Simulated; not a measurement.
## 1T-BiSCl monolayer: dipole of the cell against applied field, fitted and tested on a withheld row

System: 1T-BiSCl monolayer, 1 Cl, 1 Bi and 1 S in the cell. Cell as run: a = 3.951, b = 3.951, c = 21.218 Å, angles 90.0, 90.0, 120.0°, 3 atoms. From the study “1T-BiSCl monolayer in a perpendicular field”.

Method: plane-wave DFT, PBEsol-D3(BJ), built-in PAW; response to a field along the normal, atoms held. The program's warnings: xc potential rough in thin density. Semilocal functionals give gaps that are too small, and excitons are not included. The field series itself is without spin-orbit coupling.

Computed values, one withheld:

| applied field (V/Å) | dipole of the cell (e·Å) |
| --- | --- |
| -0.05 | -0.0002 |
| 0 | 0.0174 |
| 0.05 | ? |
| 0.1 | 0.0526 |
| 0.2 | 0.0878 |
| 0.3 | 0.1229 |

What dipole of the cell should the row at applied field = 0.05 V/Å hold? Fit a suitable law to the other rows.

**Law.** In a weak field the induced dipole is proportional to the field, so the points should lie on a straight line whose intercept is the permanent dipole. In symbols, p = c0 + c1 F, with dipole of the cell in e·Å.

**Fit.** Least squares on 5 rows: the means are 0.11 for F and 0.0561 for the value; the sums about the means are Sxx = 0.082 and Sxy = 0.028845. So c1 = Sxy/Sxx = 0.351768 and c0 = 0.0561 − c1 × 0.11 = 0.017405.

| applied field (V/Å) | computed | fit | computed − fit |
| --- | --- | --- | --- |
| -0.05 | -0.0002 | -0.00018 | -0.00002 |
| 0 | 0.0174 | 0.01741 | -0.00001 |
| 0.1 | 0.0526 | 0.05258 | 0.00002 |
| 0.2 | 0.0878 | 0.08776 | 0.00004 |
| 0.3 | 0.1229 | 0.12294 | -0.00004 |

The slope, 0.352 e Å²/V, is the response of the cell; times 14.40 eV Å it is a polarisability volume α of 5.07 Å³. Over the cell's area of 13.52 Å², 4πα/A = 4.71 Å, which in a slab model is d (1 − 1/ε).

**Prediction.** At applied field = 0.05 V/Å the law predicts 0.03499 e·Å. The computed value is 0.0350 e·Å, within one unit of its last digit of the prediction. The row lies between fitted rows, so this is an interpolation. The miss is of the size of the rounding of the printed values.

Measured cost of this study's runs, whether or not they are used above (PBEsol-D3(BJ), BiSCl, 3 atoms, k-mesh 12×12×1, cutoff 420 eV), all on 2 threads of Arm Neoverse N1, shared host:

| run | runs | wall time |
| --- | --- | --- |
| SCF, bands and DOS | 2 | 32 to 34 s each |
| SCF and bands | 4 | 20 s each |

[Hosts, paths, dates, database ids (printed as entryN), source tags and the programs' standing remarks are cut or masked in the printed files.]

[Maps of the electrostatic potential energy from the program leave out the sawtooth potential of an applied field or a dipole correction, so their vacuum need not be flat; planar profiles and work functions include it.]
